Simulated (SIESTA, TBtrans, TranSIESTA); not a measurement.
# Transport through Si chain with one bond drawn out by 0.3 Å, first of a series, part 2 of 3

How does the conductance change along a series of junctions, the first being Si chain with one bond drawn out by 0.3 Å? The current runs along the third cell vector; the first and last atoms are layers of the leads.

SIESTA 5.4.2, TranSIESTA 5.4.2 and TBtrans 5.4.2; PBE, numerical atomic orbitals (SZP), PseudoDojo norm-conserving files converted to PSML; Green functions with half-infinite leads (the session's first sound run).

So far. Step 2 (Bulk run of the lead): SIESTA lists orbital radii in bohr. The longest on the lead's atoms, 6.84 bohr, is 3.62 Å, so two such orbitals overlap up to 7.24 Å; the nearest atoms of layers two apart are 11.00 Å apart. The projectors of the pseudopotentials let the Hamiltonian reach a little farther than the overlap. Step 3 (The junction at zero bias, case stretch 0.3 Å): The open region is not held to a fixed charge; it ends 0.011 electron under neutrality, which is small.

### 4. Transmission at zero bias, case stretch 0.3 Å

This step: PBE, numerical atomic orbitals (SZP), PseudoDojo norm-conserving files converted to PSML; open system by non-equilibrium Green functions (TBtrans 5.4.2).

T(E) comes from the Green function of the saved Hamiltonian with both leads attached, energy by energy.

TBT.fdf reads:

```
TS.Voltage 0 eV
%block TBT.k
  1 0 0 0.0
  0 1 0 0.0
  0 0 1 0.0
%endblock TBT.k
%block TBT.Contour.line
  from -2.0125 eV to 2.0125 eV
  delta 0.025 eV
  method mid-rule
%endblock TBT.Contour.line
TBT.T.Bulk true
TBT.DOS.Gf true
TBT.T.Eig 3
TBT.Elecs.Eta 0.0001 eV
TBT.DOS.A true
TBT.Current.Orb true
%include DEV.fdf
```

Run with:

```bash
$ OMP_NUM_THREADS=1 mpirun -n 2 tbtrans TBT.fdf > s0.tbt0.out
```

Output:

```text
[set-up: chosen lines alone; mixer, timer, moment and ruler lines and repeats of a warning are left out throughout]
                           *  WELCOME TO TBtrans  *
reinit: Reading from file TBT.fdf
reinit: System Label: DEV
tbt: Number of transport k-points = 1
tbt: Electronic temperature (reference)             =  300.0000 K
tbt: No applied bias
tbt:           >> Electrodes <<
tbt: >> Left
tbt:   Chemical shift                               =    0.000000 eV
tbt:   Electronic temperature                       =  300.000000 K
tbt:   Electrode self-energy imaginary Eta          =  0.1000E-03 eV
tbt: >> Right
tbt:   Chemical shift                               =    0.000000 eV
tbt:   Electronic temperature                       =  300.000000 K
tbt:   Electrode self-energy imaginary Eta          =  0.1000E-03 eV
ts:              >> TBtrans contour <<
 Left principal cell is perfect!
 Right principal cell is perfect!
Region (4): [A]-device
  [ 5 -- 8 ]
  [ 1 -- 4 ]
  [ 5 -- 7 ]
  [ 9 -- 12 ]
  [ 6 -- 8 ]
Region (2): [TRI] device region
tbt: [memory] sum of electrode and sparse: 328.766 kB
tbt: Estimated file size of DEV.TBT.nc: 896.508 kB
[...]
Currents (ensure entire Fermi function window):
Left -> Right, V [V] / I [A]:  0.00000     V /  0.00000     A
Left -> Right, V [V] / P [W]:  0.00000     V /  0.00000     W
```

The job ended after 1.1 s (2 MPI ranks of Arm Neoverse V2, shared host; peak memory 0.17 GiB).

Numbers from this step:

```
transmission at the Fermi level : 2.637
open channels of the lead       : 2.999
conductance                     : 2.636 G₀
thermopower                     : -0.3179 μV/K
```

One spin; set to 0 where a lead has no channel. Table of transmission by energy, zero at the Fermi level:

```csv
energy (eV),transmission
-2.000,0
-1.900,0
-1.800,0
-1.700,0
-1.600,0
-1.500,0
-1.400,0
-1.300,0.00784
-1.200,0.42
-1.100,0.788
-1.000,1.48
-0.900,1.90
-0.800,2.14
-0.700,2.30
-0.600,2.41
-0.500,2.49
-0.400,2.54
-0.300,2.58
-0.200,2.60
-0.100,2.62
0.000,2.64
0.100,2.65
0.200,2.65
0.300,2.66
0.400,2.66
0.500,2.66
0.600,2.66
0.700,2.66
0.800,2.66
0.900,2.66
1.000,2.66
1.100,2.66
1.200,2.66
1.300,2.66
1.400,2.66
1.500,2.66
1.600,2.66
1.700,2.66
1.800,2.67
1.900,2.67
2.000,2.67
```

Mulliken DOS an atom, one spin over height of the atomic layer and energy from the Fermi level.

log10 of the mean of each cell in states/eV. Values, 12 rows by 4 columns:
```
-0.6 -0.5 -0.5 -0.6
-0.6 -0.5 -0.5 -0.6
-0.6 -0.4 -0.4 -0.6
-0.6 -0.4 -0.4 -0.6
-0.6 -0.4 -0.4 -0.6
-0.5 -0.3 -0.3 -0.5
-0.4 -0.2 -0.2 -0.4
-0.3 -0.2 -0.2 -0.3
-0.1 -0.1 -0.1 -0.1
-0.1 -0.3 -0.3 -0.1
-4.1 -4.3 -4.3 -4.1
-4.8 -5.0 -5.0 -4.8
```
Columns: height of the atomic layer (Å) from 9.9 to 16.8 (not evenly spaced); rows upwards: energy from the Fermi level (eV) from -2 to 2.

One spin. Open channels of the lead against energy, zero at the Fermi level:

```csv
energy (eV),open channels of the lead
-1.400,4.0e-8
-1.200,2.00
-1.000,3.00
-0.800,3.00
-0.600,3.00
-0.400,3.00
-0.200,3.00
0.000,3.00
0.200,3.00
0.400,3.00
0.600,3.00
0.800,3.00
1.000,3.00
1.200,3.00
1.400,3.00
1.600,3.00
1.800,3.00
2.000,3.00
```

One spin; device region. Table of density of states, device by energy, zero at the Fermi level; read off at these points:

energy (eV), density of states, device (states/eV) and a bar:
```
    -1.50       0.00 
    -1.40       0.00 
    -1.30       0.49 ####
    -1.20       3.01 ########################
    -1.10       3.42 ############################
    -1.02       3.69 ##############################
    -1.00       3.68 ##############################
    -0.90       3.42 ############################
    -0.80       3.11 #########################
    -0.70       2.81 #######################
    -0.60       2.56 #####################
    -0.50       2.34 ###################
    -0.40       2.16 ##################
    -0.30       2.01 ################
    -0.20       1.89 ###############
    -0.10       1.78 ##############
     0.00       1.69 ##############
     0.10       1.61 #############
     0.20       1.54 ############
     0.30       1.48 ############
     0.40       1.43 ############
     0.50       1.38 ###########
     0.60       1.35 ###########
     0.70       1.31 ###########
     0.80       1.29 ##########
     0.90       1.26 ##########
     1.00       1.24 ##########
     1.10       1.23 ##########
     1.20       1.21 ##########
     1.30       1.20 ##########
     1.40       1.19 ##########
     1.50       1.18 ##########
     1.60       1.18 ##########
     1.70       1.18 ##########
     1.80       1.17 ##########
     1.90       1.17 ##########
     2.00       1.17 #########
```

Eigenchannel transmission against energy, zero at the Fermi level:

```csv
energy (eV),channel 1,channel 2,channel 3
-1.400,3.0e-8,1.0e-9,1.0e-9
-1.300,0.00392,0.00392,1.2e-7
-1.200,0.210,0.210,2.3e-6
-1.100,0.394,0.394,3.0e-6
-1.000,0.541,0.541,0.398
-0.900,0.649,0.649,0.600
-0.800,0.726,0.726,0.690
-0.700,0.781,0.781,0.741
-0.600,0.818,0.818,0.774
-0.500,0.845,0.845,0.797
-0.400,0.863,0.863,0.814
-0.300,0.875,0.875,0.827
-0.200,0.883,0.883,0.837
-0.100,0.889,0.889,0.846
0.000,0.892,0.892,0.853
0.100,0.894,0.894,0.859
0.200,0.894,0.894,0.864
0.300,0.894,0.894,0.868
0.400,0.893,0.893,0.872
0.500,0.892,0.892,0.876
0.600,0.890,0.890,0.879
0.700,0.889,0.889,0.882
0.800,0.887,0.887,0.885
0.900,0.887,0.886,0.886
1.000,0.890,0.884,0.884
1.100,0.892,0.883,0.883
1.200,0.894,0.882,0.882
1.300,0.896,0.881,0.881
1.400,0.898,0.881,0.881
1.500,0.900,0.880,0.880
1.600,0.902,0.880,0.880
1.700,0.904,0.880,0.880
1.800,0.905,0.880,0.880
1.900,0.907,0.881,0.881
2.000,0.909,0.882,0.882
```

The conductance is 2.64 G0. The largest eigenchannels at the Fermi level pass 0.89, 0.89 and 0.85. By hand: With G0 = 2e²/h = 77.48 µS, G = 2.64 × 77.48 µS = 204 µS, a resistance of 4.90 kΩ. Mott's formula S = −(π²k²T/3e) d ln T/dE has the factor 7.33 µV/K × eV at 300 K; T(−0.05 eV) = 2.631 and T(+0.05 eV) = 2.642 give a slope of 0.0428 per eV and S ≈ -0.314 µV/K, against -0.318 from the full integral. The shot noise follows from the channels: F = ΣT(1 − T)/ΣT = 0.318 / 2.64 = 0.12.

### 5. The junction at zero bias, case stretch 0.7 Å

This step: PBE, numerical atomic orbitals (SZP), PseudoDojo norm-conserving files converted to PSML; open system by non-equilibrium Green functions (TranSIESTA 5.4.2).

Changed here: stretch 0.7 Å.

DEV.fdf reads:

```
SystemLabel DEV
NumberOfAtoms 12
NumberOfSpecies 1
%block ChemicalSpeciesLabel
  1 14 Si
%endblock ChemicalSpeciesLabel
LatticeConstant 1.0 Ang
%block LatticeVectors
  9.000000 0.000000 0.000000
  0.000000 9.000000 0.000000
  0.000000 0.000000 27.100000
%endblock LatticeVectors
AtomicCoordinatesFormat Ang
%block AtomicCoordinatesAndAtomicSpecies
  4.500000 4.500000 1.100000 1
  4.500000 4.500000 3.300000 1
  4.500000 4.500000 5.500000 1
  4.500000 4.500000 7.700000 1
  4.500000 4.500000 9.900000 1
  4.500000 4.500000 12.100000 1
  4.500000 4.500000 15.000000 1
  4.500000 4.500000 17.200000 1
  4.500000 4.500000 19.400000 1
  4.500000 4.500000 21.600000 1
  4.500000 4.500000 23.800000 1
  4.500000 4.500000 26.000000 1
%endblock AtomicCoordinatesAndAtomicSpecies
XC.Functional GGA
XC.Authors PBE
PAO.BasisSize SZP
PAO.EnergyShift 0.01 Ry
PAO.SplitNorm 0.15
Mesh.Cutoff 250 Ry
ElectronicTemperature 300 K
Spin non-polarized
MaxSCFIterations 200
SCF.MustConverge true
SCF.DM.Tolerance 0.002
SCF.H.Tolerance 0.03 eV
TS.SCF.DM.Tolerance 0.0001
TS.SCF.H.Tolerance 2.205e-04 Ry
SCF.Mixer.Method Pulay
SCF.Mixer.Weight 0.1
SCF.Mixer.History 10
WriteMullikenPop 1
%block kgrid.MonkhorstPack
  1 0 0 0.0
  0 1 0 0.0
  0 0 6 0.0
%endblock kgrid.MonkhorstPack
%block TS.Elecs
  Left
  Right
%endblock TS.Elecs
%block TS.Elec.Left
  HS ELEC.TSHS
  DM-init bulk
  chemical-potential Left
  semi-inf-direction -A3
  electrode-position 1
  bulk true
  Eta 0.0001 eV
  Out-of-core true
  tbt.Out-of-core false
%endblock TS.Elec.Left
%block TS.Elec.Right
  HS ELEC.TSHS
  DM-init bulk
  chemical-potential Right
  semi-inf-direction +A3
  electrode-position end -1
  bulk true
  Eta 0.0001 eV
  Out-of-core true
  tbt.Out-of-core false
%endblock TS.Elec.Right
%block TS.ChemPots
  Left
  Right
%endblock TS.ChemPots
%block TS.ChemPot.Left
  mu V/2
  contour.eq
    begin
      C-Left
      T-Left
    end
%endblock TS.ChemPot.Left
%block TS.Contour.C-Left
  part circle
  from -30.0 eV + V/2 to -10 kT + V/2
  points 25
  method g-legendre
%endblock TS.Contour.C-Left
%block TS.Contour.T-Left
  part tail
  from prev to inf
  points 10
  method g-fermi
%endblock TS.Contour.T-Left
%block TS.ChemPot.Right
  mu -V/2
  contour.eq
    begin
      C-Right
      T-Right
    end
%endblock TS.ChemPot.Right
%block TS.Contour.C-Right
  part circle
  from -30.0 eV - V/2 to -10 kT - V/2
  points 25
  method g-legendre
%endblock TS.Contour.C-Right
%block TS.Contour.T-Right
  part tail
  from prev to inf
  points 10
  method g-fermi
%endblock TS.Contour.T-Right
TS.Elecs.Neglect.Principal true
TS.Contours.Eq.Pole 2.5 eV
%block TS.Contours.nEq
  neq
%endblock TS.Contours.nEq
%block TS.Contour.nEq.neq
  part line
  from -|V|/2 - 5 kT to |V|/2 + 5 kT
  delta 0.02 eV
  method mid-rule
%endblock TS.Contour.nEq.neq
SaveElectrostaticPotential true
DM.UseSaveDM true
SolutionMethod transiesta
TS.Voltage 0 eV
TS.SCF.dQ.Converge false
TS.Contours.nEq.Eta 0.005 eV
```

Run with:

```bash
$ OMP_NUM_THREADS=1 mpirun -n 2 siesta DEV.fdf > s1.scf0.out
```

Output:

```text
[...]
initatomlists: Number of atoms, orbitals, and projectors:     12   108   216
siesta: k-grid: Number of k-points = 4
ts: Voltage                                         =    0.0000 Volts
Attempting to read DM, EDM from TSDE file... Failed...
Attempting to read DM from file... Failed...
InitMesh: MESH = 90 x 90 x 270 = 2187000
[...]
iscf     Eharris(eV)        E_KS(eV)     FreeEng(eV)     dDmax    Ef(eV) dHmax(eV)
[...]
ts-scf:    9    -1762.556030    -1762.707672    -1762.707672  0.002007 -5.380000  0.137999
[...]
ts-q:    14.807    14.795     1.189    14.795     1.189 -0.203E-01
ts-scf:   12    -1762.841552    -1762.836610    -1762.836610  0.000069 -5.380000  0.000357
[...]
SCF Convergence by DM+H criterion
max |DM_out - DM_in|         :     0.0000691537
max |H_out - H_in|      (eV) :     0.0003574930
     Q(TS) - Q(dev)          :    -0.0202997505
SCF cycle converged after 12 iterations
Total charge                  [Q]  :     47.97970
Excess charge                [dQ]  : -2.02998E-02
siesta:         Total =   -1348.820173
siesta:         Fermi =      -5.380000
dhscf: Vacuum level (max, mean) =    0.030838   -0.051663 eV
Job completed
```

It took 21 s on 2 MPI ranks; peak memory 0.67 GiB.

The open region is not held to a fixed charge; it ends 0.020 electron under neutrality, which is small. The largest force on an atom between the electrode layers and over 3 Å from them is 1.4 eV/Å, so this geometry lies well off its minimum at this level.

### 6. T(E) at 0 V, case stretch 0.7 Å

This step: PBE, numerical atomic orbitals (SZP), PseudoDojo norm-conserving files converted to PSML; open system by non-equilibrium Green functions (TBtrans 5.4.2).

TBT.fdf is that of step 4.

Run with:

```bash
$ OMP_NUM_THREADS=1 mpirun -n 2 tbtrans TBT.fdf > s1.tbt0.out
```

Output:

```text
[set-up: chosen lines alone; mixer, timer, moment and ruler lines and repeats of a warning are left out throughout]
                           *  WELCOME TO TBtrans  *
reinit: Reading from file TBT.fdf
reinit: System Label: DEV
tbt: Number of transport k-points = 1
tbt: Electronic temperature (reference)             =  300.0000 K
tbt: No applied bias
tbt:           >> Electrodes <<
tbt: >> Left
tbt:   Chemical shift                               =    0.000000 eV
tbt:   Electronic temperature                       =  300.000000 K
[...]
tbt:   Electronic temperature                       =  300.000000 K
tbt:   Electrode self-energy imaginary Eta          =  0.1000E-03 eV
ts:              >> TBtrans contour <<
 Left principal cell is perfect!
 Right principal cell is perfect!
Region (4): [A]-device
  [ 5 -- 8 ]
  [ 1 -- 4 ]
  [ 5 -- 7 ]
  [ 9 -- 12 ]
  [ 6 -- 8 ]
Region (3): [TRI] device region
tbt: [memory] sum of electrode and sparse: 322.266 kB
tbt: Estimated file size of DEV.TBT.nc: 815.512 kB
[...]
Currents (ensure entire Fermi function window):
Left -> Right, V [V] / I [A]:  0.00000     V /  0.00000     A
Left -> Right, V [V] / P [W]:  0.00000     V /  0.00000     W
```

It took 1.1 s on 2 MPI ranks; peak memory 0.18 GiB.

One spin; set to 0 where a lead has no channel. Table of transmission by energy, zero at the Fermi level:

```csv
energy (eV),transmission
-2.000,0
-1.800,0
-1.600,0
-1.400,0
-1.200,0.0473
-1.000,0.312
-0.800,0.722
-0.600,1.05
-0.400,1.29
-0.200,1.43
0.000,1.51
0.200,1.55
0.400,1.57
0.600,1.58
0.800,1.58
1.000,1.59
1.200,1.59
1.400,1.61
1.600,1.62
1.800,1.64
2.000,1.67
```

The conductance is 1.51 G0, 0.57 times that of the case stretch 0.3 Å. The largest eigenchannels at the Fermi level pass 0.51, 0.51 and 0.50.

### 7. The junction at zero bias, case stretch 1.2 Å

This step: PBE, numerical atomic orbitals (SZP), PseudoDojo norm-conserving files converted to PSML; open system by non-equilibrium Green functions (TranSIESTA 5.4.2).

Changed here: stretch 1.2 Å.

DEV.fdf: that of step 5 with these lines changed.

```diff
@@ -10,3 +10,3 @@
   0.000000 9.000000 0.000000
-  0.000000 0.000000 27.100000
+  0.000000 0.000000 27.600000
 %endblock LatticeVectors
@@ -20,8 +20,8 @@
   4.500000 4.500000 12.100000 1
-  4.500000 4.500000 15.000000 1
-  4.500000 4.500000 17.200000 1
-  4.500000 4.500000 19.400000 1
-  4.500000 4.500000 21.600000 1
-  4.500000 4.500000 23.800000 1
-  4.500000 4.500000 26.000000 1
+  4.500000 4.500000 15.500000 1
+  4.500000 4.500000 17.700000 1
+  4.500000 4.500000 19.900000 1
+  4.500000 4.500000 22.100000 1
+  4.500000 4.500000 24.300000 1
+  4.500000 4.500000 26.500000 1
 %endblock AtomicCoordinatesAndAtomicSpecies
```

Run with:

```bash
$ OMP_NUM_THREADS=1 mpirun -n 2 siesta DEV.fdf > s2.scf0.out
```

Output:

```text
[...]
initatomlists: Number of atoms, orbitals, and projectors:     12   108   216
siesta: k-grid: Number of k-points = 4
ts: Voltage                                         =    0.0000 Volts
Attempting to read DM, EDM from TSDE file... Failed...
Attempting to read DM from file... Failed...
InitMesh: MESH = 90 x 90 x 270 = 2187000
[...]
iscf     Eharris(eV)        E_KS(eV)     FreeEng(eV)     dDmax    Ef(eV) dHmax(eV)
[...]
ts-scf:    9    -1762.600491    -1762.697487    -1762.697487  0.001313 -5.410936  0.002118
[...]
ts-q:    14.783    14.795     1.194    14.795     1.194 -0.342E-01
ts-scf:   12    -1762.701329    -1762.697773    -1762.697773  0.000051 -5.410936  0.000687
[...]
SCF Convergence by DM+H criterion
max |DM_out - DM_in|         :     0.0000510674
max |H_out - H_in|      (eV) :     0.0006870526
     Q(TS) - Q(dev)          :    -0.0341726430
SCF cycle converged after 12 iterations
Total charge                  [Q]  :     47.96583
Excess charge                [dQ]  : -3.41726E-02
siesta:         Total =   -1348.681336
siesta:         Fermi =      -5.410936
dhscf: Vacuum level (max, mean) =    0.030838   -0.100505 eV
Job completed
```

It took 23 s on 2 MPI ranks; peak memory 0.67 GiB.

The open region is not held to a fixed charge; it ends 0.034 electron under neutrality, which can shift levels. The largest force on an atom between the electrode layers and over 3 Å from them is 1.0 eV/Å, so this geometry lies well off its minimum at this level.

### 8. Transmission at zero bias, case stretch 1.2 Å

This step: PBE, numerical atomic orbitals (SZP), PseudoDojo norm-conserving files converted to PSML; open system by non-equilibrium Green functions (TBtrans 5.4.2).

TBT.fdf is that of step 6.

Run with:

```bash
$ OMP_NUM_THREADS=1 mpirun -n 2 tbtrans TBT.fdf > s2.tbt0.out
```

Output:

```text
[set-up: chosen lines alone; mixer, timer, moment and ruler lines and repeats of a warning are left out throughout]
                           *  WELCOME TO TBtrans  *
reinit: Reading from file TBT.fdf
reinit: System Label: DEV
tbt: Number of transport k-points = 1
tbt: Electronic temperature (reference)             =  300.0000 K
tbt: No applied bias
tbt:           >> Electrodes <<
tbt: >> Left
tbt:   Chemical shift                               =    0.000000 eV
tbt:   Electronic temperature                       =  300.000000 K
[...]
tbt:   Electronic temperature                       =  300.000000 K
tbt:   Electrode self-energy imaginary Eta          =  0.1000E-03 eV
ts:              >> TBtrans contour <<
 Left principal cell is perfect!
 Right principal cell is perfect!
Region (4): [A]-device
  [ 5 -- 8 ]
  [ 1 -- 4 ]
  [ 5 -- 7 ]
  [ 9 -- 12 ]
  [ 6 -- 8 ]
Region (3): [TRI] device region
tbt: [memory] sum of electrode and sparse: 322.266 kB
tbt: Estimated file size of DEV.TBT.nc: 815.512 kB
[...]
Currents (ensure entire Fermi function window):
Left -> Right, V [V] / I [A]:  0.00000     V /  0.00000     A
Left -> Right, V [V] / P [W]:  0.00000     V /  0.00000     W
```

It took 1.1 s on 2 MPI ranks; peak memory 0.19 GiB.

One spin; set to 0 where a lead has no channel. Table of transmission by energy, zero at the Fermi level:

```csv
energy (eV),transmission
-2.000,0
-1.800,0
-1.600,0
-1.400,0
-1.200,0.00659
-1.000,0.0622
-0.800,0.174
-0.600,0.284
-0.400,0.382
-0.200,0.455
0.000,0.503
0.200,0.533
0.400,0.552
0.600,0.566
0.800,0.580
1.000,0.595
1.200,0.612
1.400,0.631
1.600,0.653
1.800,0.678
2.000,0.706
```

The conductance is 0.503 G0, 0.19 times that of the case stretch 0.3 Å. The largest eigenchannels at the Fermi level pass 0.21, 0.14 and 0.14.

### 9. Self-consistent junction, 0 V, case stretch 1.8 Å

This step: PBE, numerical atomic orbitals (SZP), PseudoDojo norm-conserving files converted to PSML; open system by non-equilibrium Green functions (TranSIESTA 5.4.2).

Changed here: stretch 1.8 Å.

DEV.fdf: that of step 7 with these lines changed.

```diff
@@ -10,3 +10,3 @@
   0.000000 9.000000 0.000000
-  0.000000 0.000000 27.600000
+  0.000000 0.000000 28.200000
 %endblock LatticeVectors
@@ -20,8 +20,8 @@
   4.500000 4.500000 12.100000 1
-  4.500000 4.500000 15.500000 1
-  4.500000 4.500000 17.700000 1
-  4.500000 4.500000 19.900000 1
-  4.500000 4.500000 22.100000 1
-  4.500000 4.500000 24.300000 1
-  4.500000 4.500000 26.500000 1
+  4.500000 4.500000 16.100000 1
+  4.500000 4.500000 18.300000 1
+  4.500000 4.500000 20.500000 1
+  4.500000 4.500000 22.700000 1
+  4.500000 4.500000 24.900000 1
+  4.500000 4.500000 27.100000 1
 %endblock AtomicCoordinatesAndAtomicSpecies
```

Run with:

```bash
$ OMP_NUM_THREADS=1 mpirun -n 2 siesta DEV.fdf > s3.scf0.out
```

Output:

```text
[...]
initatomlists: Number of atoms, orbitals, and projectors:     12   108   216
siesta: k-grid: Number of k-points = 4
ts: Voltage                                         =    0.0000 Volts
Attempting to read DM, EDM from TSDE file... Failed...
Attempting to read DM from file... Failed...
InitMesh: MESH = 90 x 90 x 270 = 2187000
[...]
iscf     Eharris(eV)        E_KS(eV)     FreeEng(eV)     dDmax    Ef(eV) dHmax(eV)
[...]
ts-scf:    9    -1762.649019    -1762.642048    -1762.642048  0.000090 -5.409402  0.024555
[...]
ts-q:    14.771    14.795     1.198    14.795     1.198 -0.389E-01
ts-scf:   12    -1762.615868    -1762.614321    -1762.614321  0.000022 -5.409402  0.000236
[...]
SCF Convergence by DM+H criterion
max |DM_out - DM_in|         :     0.0000219890
max |H_out - H_in|      (eV) :     0.0002358123
     Q(TS) - Q(dev)          :    -0.0388576075
SCF cycle converged after 12 iterations
Total charge                  [Q]  :     47.96114
Excess charge                [dQ]  : -3.88576E-02
siesta:         Total =   -1348.597884
siesta:         Fermi =      -5.409402
dhscf: Vacuum level (max, mean) =    0.030843   -0.131294 eV
Job completed
```

The job ended after 23 s (2 MPI ranks; peak memory 0.64 GiB).

The open region is not held to a fixed charge; it ends 0.039 electron under neutrality, which can shift levels.

(Part 2 of 3 ends here.)

[Logs are printed without paths, hosts, clocks, repeated set-up lines and the standing remarks that a program may print on its own settings, such as how far it seeks lower states.]

[Hosts, paths, dates, database ids (printed as entryN), source tags and the programs' standing remarks are cut or masked in the printed files.]

[The hand estimate by Mott's formula is printed only where it lies within 25 % of the full integral.]
